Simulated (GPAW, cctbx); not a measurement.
# How far are the atoms of Li2ScBr4 from free atoms?

Question: by how much does bonding change the X-ray structure factors of Li2ScBr4, how firmly does DFT give the change, and what does a routine refinement make of it?

The start was made by putting kin elements into a known structure type; the compound need not exist, or be stable, in this form. All numbers below are calculated.

## 1. Find the equilibrium geometry

The density hangs on the geometry, so cell and atoms are relaxed first, with the symmetry held. The cutoff is set higher than for the density because stress converges slowly with plane waves.

Settings: GPAW 26.7.0, PBE, 670 eV, 3×3×3 k-points, Fermi–Dirac width 0.05 eV, BFGS to 0.03 eV/Å.

```text
cell
1.0
     6.235000000    0.000000000    0.000000000
     0.000000000    6.235000000    0.000000000
    -3.117500000   -3.117500000    5.890000000
Br Sc Li
4 1 2
Direct
0.421000000 0.337500000 0.231400000
0.106100000 0.579000000 0.768600000
0.810400000 0.893900000 0.231400000
0.662500000 0.189600000 0.768600000
0.000000000 0.000000000 0.000000000
0.750000000 0.250000000 0.500000000
0.500000000 0.500000000 0.000000000
```

```console
$ OMP_NUM_THREADS=1 mpirun -n 4 gpaw python run.py > gpaw.log
```

```text
BFGS:    0      -24.388005        0.645740
BFGS:    1      -24.411207        0.602339
BFGS:    2      -24.572384        0.182447
BFGS:    3      -24.575212        0.182638
...
BFGS:   17      -24.631312        0.066859
BFGS:   18      -24.633383        0.035843
BFGS:   19      -24.633989        0.007883
cell  6.2010 6.2010 7.2374  115.37 115.37 90.00
volume 221.403 A^3, largest force 0.006 eV/A, largest stress 0.02 GPa
```

After 19 steps the volume has changed by -3.3 % and the energy by -0.246 eV; the largest stress left is 0.02 GPa. It took 3.7 min on 4 cores of Intel(R) Xeon(R) Platinum 8488C (Sapphire Rapids) (shared host), peak memory 1.4 GiB.

Relaxed structure: I-4 (no. 82), a = 6.2010 Å, b = 6.2010 Å, c = 11.5158 Å, α = 90.00°, β = 90.00°, γ = 90.00°.

| atom | mult. | x | y | z |
| --- | --- | --- | --- | --- |
| Br1 | 8 | 0.7559 | 0.2656 | 0.1225 |
| Sc1 | 2 | 0 | 0 | 0 |
| Li1 | 2 | 0 | 1/2 | 1/4 |
| Li2 | 2 | 1/2 | 1/2 | 0 |

## 2. Density and charge transfer

X-rays see the whole electron density, so the PAW density is rebuilt with its core regions. Subtracting spherical free atoms from the same code cancels the cores and leaves the deformation density Δρ, the part due to bonding.

Settings: PBE, 550 eV, 4×4×4 k-points, Fermi–Dirac width 0.05 eV; primitive cell of 7 atoms.

```console
$ OMP_NUM_THREADS=1 mpirun -n 4 gpaw python run.py > gpaw.log
```

```text
|iter:   1|       0s |  -24.606648 | +0.14 |       |
|iter:   2|       2s |  -24.612441 | -1.04 | -1.24 |
|iter:   3|       3s |  -24.592290c| -1.52 | -1.27 |
...
|iter:   9|      11s |  -24.576387c| -6.18 | -3.68 |
|iter:  10|      12s |  -24.576379c| -6.69 | -4.13c|
|iter:  11|      13s |  -24.576378c| -7.62c| -4.75c|
```

```text
gpts.py:43: UserWarning: Initial realspace grid (35,35,40) inconsistent with symmetries.
gpts.py:43: UserWarning: Initial realspace grid (35,35,40) inconsistent with symmetries.
gpts.py:43: UserWarning: Initial realspace grid (35,35,40) inconsistent with symmetries.
gpts.py:43: UserWarning: Initial realspace grid (35,35,40) inconsistent with symmetries.
gpts.py:70: UserWarning: Using symmetrized grid: (40,40,40).
gpts.py:70: UserWarning: Using symmetrized grid: (40,40,40).
gpts.py:70: UserWarning: Using symmetrized grid: (40,40,40).
gpts.py:70: UserWarning: Using symmetrized grid: (40,40,40).
grid (80, 80, 80)  electrons 167.000  moved by bonding 1.265 e
deformation density beyond 0.5 A of the nuclei: max 0.367, min -0.231 e/A^3
atom        x       y       z   Voronoi charge  moment
Br1    0.8784  0.3881  0.2450     -0.122       0.00
Br2    0.1430  0.1216  0.7550     -0.122       0.00
Br3    0.3666  0.8570  0.2450     -0.122       0.00
Br4    0.6119  0.6334  0.7550     -0.122       0.00
Sc5    0.0000  0.0000  0.0000      0.271       0.00
Li6    0.2500  0.7500  0.5000      0.108       0.00
Li7    0.5000  0.5000  0.0000      0.111       0.00
mean inner potential of superposed free atoms 9.496 V
total magnetic moment 0.000 muB
```

Deformation density in a plane through the shortest contact of the Br atom at the origin, in 0.01 e/Å³ (clipped at ±99); x from -1.6 to 4.2 Å, y from 2.4 down to -2.4 Å:

```text
  1   .   .   0  -1  -1  -1  -1  -1  -1  -1  -1  -1  -1  -1  -1
  0   0   .   0  -1  -1  -1  -1  -1  -1  -1  -1  -1  -1  -1  -1
  0   0   1   2   1   0   0  -1  -1  -1  -1  -1  -1  -1  -1  -1
 -1   0   3   5   4   2   1   0  -1  -1  -1  -1  -1  -1  -1  -1
  0   1   4   6   4   2   2   2   0  -1  -1  -1  -1  -1  -1  -1
  0   0   1   0   .  -2   3   4   2   0   0   .   0  -1  -1  -1
  0   0   0   .   .   .   4   6   3   1   .   .   .  -1  -1  -1
  0   0   1   0   .  -2   3   4   2   0   0   .   0  -1  -1  -1
 -1   0   2   3   1   0   1   1   0  -1   0   1   2   1   0   0
 -1  -1   1   2   1   0   0   0  -1  -1   0   3   5   4   2   1
 -1  -1  -1   0   0   0   0  -1  -1  -1   1   4   6   4   2   3
 -2  -2  -1  -1  -1  -1  -1  -1  -1  -1   0   1   1   .  -3   4
 -1  -1  -1  -1  -1  -1  -1  -1  -1  -1  -1  -1   .   .   .   5
```

Atoms in or within 0.15 Å of the plane: Br (0.0, 0.0), Br (3.4, -2.4), Li (2.6, 0.0), Li (-0.9, 2.4) Å. Dots mark points within about 0.45 Å of a nucleus; large values next to them are atomic features.

Br gains most (-0.12 e) and Sc loses most (+0.27 e), in averages over each element's sites; Br is the most electronegative element, but the order of the others doesn't follow electronegativity. Such charges fall far short of formal ones, since overlapping free atoms already put density on their neighbours. Along the shortest contact from the Br atom at the map's origin, Br–Li at 2.56 Å, Δρ is +0.05 e/Å³ at the midpoint and highest, +0.06, 1.02 Å from Br (points within 0.5 Å of a nucleus left out): little piles up between the atoms. At the midpoints of other shortest contacts it is +0.06 (Br–Sc, 2.64 Å) e/Å³. Point values carry grid noise of about 0.01 e/Å³. The run needed 11 iterations, 24 s.

## 3. From the density to structure factors

The Fourier components of Δρ, added to those of the free atoms, give the static X-ray structure factors; the Mott–Bethe relation turns them into the Fourier components V of the potential that fast electrons feel.

```text
static structure factors of the conventional cell: F in electrons, V (Mott-Bethe) in volts
   h  k  l      d  |F| table  |F| free   |F| DFT   change   |V| free  |V| DFT  change %
   0  0  2  5.7579    45.941    46.030    46.219    0.189     1.623    1.558     -4.0
   0  1  1  5.4598    31.904    31.983    32.045    0.063     1.103    1.078     -2.2
   1  1  0  4.3848    34.776    34.831    34.827   -0.004     1.224    1.225      0.1
   1  1  2  3.4884   245.408   245.470   246.896    1.426     4.848    4.668     -3.7
   0  1  3  3.2639    35.131    35.115    35.137    0.022     0.831    0.832      0.1
   0  2  0  3.1005   193.792   193.964   194.299    0.336     2.884    2.851     -1.2
   0  0  4  2.8790   192.105   192.320   192.502    0.183     2.843    2.827     -0.6
   0  2  2  2.7299    24.271    24.205    24.243    0.037     0.711    0.708     -0.4
   1  2  1  2.6961    19.637    19.621    19.473   -0.148     0.382    0.390      2.0
   2  1  1  2.6961    54.447    54.413    54.746    0.333     1.119    1.095     -2.1
   1  1  4  2.4066    33.514    33.462    33.736    0.273     0.780    0.767     -1.7
   1  2  3  2.2479    46.860    46.831    46.920    0.088     0.911    0.906     -0.5
   2  1  3  2.2479     4.865     4.832     5.082    0.250     0.227    0.219     -3.6
   2  2  0  2.1924   243.037   243.074   243.102    0.028     4.221    4.219     -0.0
```

The largest X-ray change is +1.43 e on 112, 0.6 % of |F|. For electrons V goes as (Z − F)/g², so a change of F counts against Z − F, which is small at low angle and wherever the atoms' terms cancel: |V| of 002 moves by -4.0 % (1.62 to 1.56 V) against +0.4 % in |F|. The tabulated Hartree–Fock atoms differ from the free DFT atoms by up to 0.22 e, so the choice of reference atom matters too.

## 4. The functional ladder

The same geometry is run with other functionals, to see whether the bonding signal is larger than the spread between approximations. Free atoms are LDA for LDA and PBE otherwise; meta-GGAs and hybrids keep PBE cores. Any other changed setting is in the row's label.

```csv
run,ΔF 112 (e),ΔF 020 (e),ΔF 211 (e),q(Br) (e),moved (e),time
PBE,+1.426,+0.336,+0.333,-0.122,1.265,24 s
LDA,+1.232,+0.274,+0.273,-0.106,1.118,23 s
SCAN,+1.537,+0.467,+0.394,-0.147,1.362,74 s
```

At the base's settings ΔF(112) spans +1.232 to +1.537 e, a spread of 21 % of the PBE value; over the three listed reflections the spread is at most 57 %, so the sign holds and the size hangs on the functional. Times are from shared hosts.

## 5. Refining ordinary atoms against data with bonding

Routine crystallography fits spherical atoms. To see the bias, intensities are simulated from tabulated atoms plus the DFT change ΔF, so that bonding alone can misfit (10148 reflections of the full sphere, merged to the counts below, to 0.45 Å, 1.5 % proportional noise plus counting noise, assumed isotropic U as listed, Δρ smeared by the mean U) and refined with cctbx over different ranges.

| range | data | R1 | GooF | U Br1 (true 0.0055) | U Sc1 (true 0.0066) | U Li1 (true 0.0102) | U Li2 (true 0.0102) | largest shift (Å) | Δρ max, min (e/Å³) |
| --- | --- | --- | --- | --- | --- | --- | --- | --- | --- |
| all data | 2543 | 0.0073 | 0.96 | 0.0055 | 0.0066 | 0.0105 | 0.0099 | 0.0001 | 0.21, -0.23 |
| low resolution, d > 0.84 | 396 | 0.0056 | 1.01 | 0.0055 | 0.0066 | 0.0096 | 0.0107 | 0.0005 | 0.13, -0.14 |
| high order, d < 0.75 | 1989 | 0.0081 | 0.94 | 0.0055 | 0.0066 | 0.0107 | 0.0097 | 0.0001 | 0.17, -0.17 |
| occupancies free, d > 0.7 | 682 | 0.0058 | 1.00 | 0.0055 | 0.0067 | 0.0091 | 0.0108 | 0.0004 | 0.14, -0.16 |

With all data GooF is 0.96, so at this noise the bonding hardly shows; the top residual peak, near noise level, lies 2.37 Å from Br and 2.59 Å from Br. No U is off by more than 3 s.u. at low resolution. With Br1 held at 1 and the scale free, the other occupancies refine to Sc1 1.004(0.002), Li1 0.989(0.024) and Li2 1.009(0.020), within three s.u. of full.

## 6. Answer

Bonding moves 1.26 e in the primitive cell of Li2ScBr4 and changes the structure factors of the conventional cell in the table above by at most 1.43 e (112, 0.6 %), and among reflections above 2 % of the strongest by up to 0.8 % (114). The shortest bond, Br–Li, has Δρ = +0.05 e/Å³ at its midpoint. At the base's settings ΔF(112) spans +1.232 to +1.537 e, a spread of 21 % of the PBE value; over the three listed reflections the spread is at most 57 %, so the sign holds and the size hangs on the functional. With all data GooF is 0.96, so at this noise the bonding hardly shows. Limits: static density, frozen cores, no spin–orbit coupling.

[Outputs are excerpts: Python notices, other lines and further rows are left out; steps that failed or that the build refused (PBEsol, TPSS) are not shown.]

[Logs are printed without paths, hosts, clocks, repeated set-up lines and the standing remarks that a program may print on its own settings, such as how far it seeks lower states.]
